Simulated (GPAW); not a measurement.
```
! title: STM contrast on W2N(OH)2 MXene monolayer
! method: GPAW, PAW setups; slab in vacuum (and 1 further level or step)
! program: GPAW 26.7.0
! settings of one run: mode pw, cutoff 500 eV, PBE, k mesh (12, 12), fermi-dirac smearing, smearing width 0.05 eV, nbands 160, dipole on, probe 5.8 Å, height 4 Å, vac 8 Å, STM (-1.5, 2) V
! cost: 3 runs, 33 min in all on 1 thread of Arm Neoverse V1, shared host (the runs of this entry)
! notes: The images are of Tersoff-Hamann type: an s-wave tip, no tip-sample forces, heights closer than in a microscope. The cell holds an odd number of electrons, so without spin polarisation it must come out metallic and without a moment, whatever its true state. The layer’s cell and atoms come from the relaxation; spin-orbit coupling and temperature are left out.
! work function, upper and lower face: 2.765 and 2.788 eV
! dipole along the normal: 9.4e-4 e Å
! corrugation at -1.5 V: 0.0302 Å as printed, 0.018 Å or less without short-wave noise
! corrugation at 2 V: 0.0281 Å
CELL_PARAMETERS angstrom
2.78587 0.00000 0.00000
-1.39293 2.41263 0.00000
0.00000 0.00000 23.90070
ATOMIC_POSITIONS crystal
H 0.33333 0.66667 0.33472
O 0.33333 0.66667 0.37601
W 0.66667 0.33333 0.43733
N 0.00000 0.00000 0.50000
W 0.33333 0.66667 0.56267
O 0.66667 0.33333 0.62399
H 0.66667 0.33333 0.66528
```

[Logs are printed without paths, hosts, clocks, repeated set-up lines and the standing remarks that a program may print on its own settings, such as how far it seeks lower states.]

[Hosts, paths, dates, database ids (printed as entryN), source tags and the programs' standing remarks are cut or masked in the printed files.]
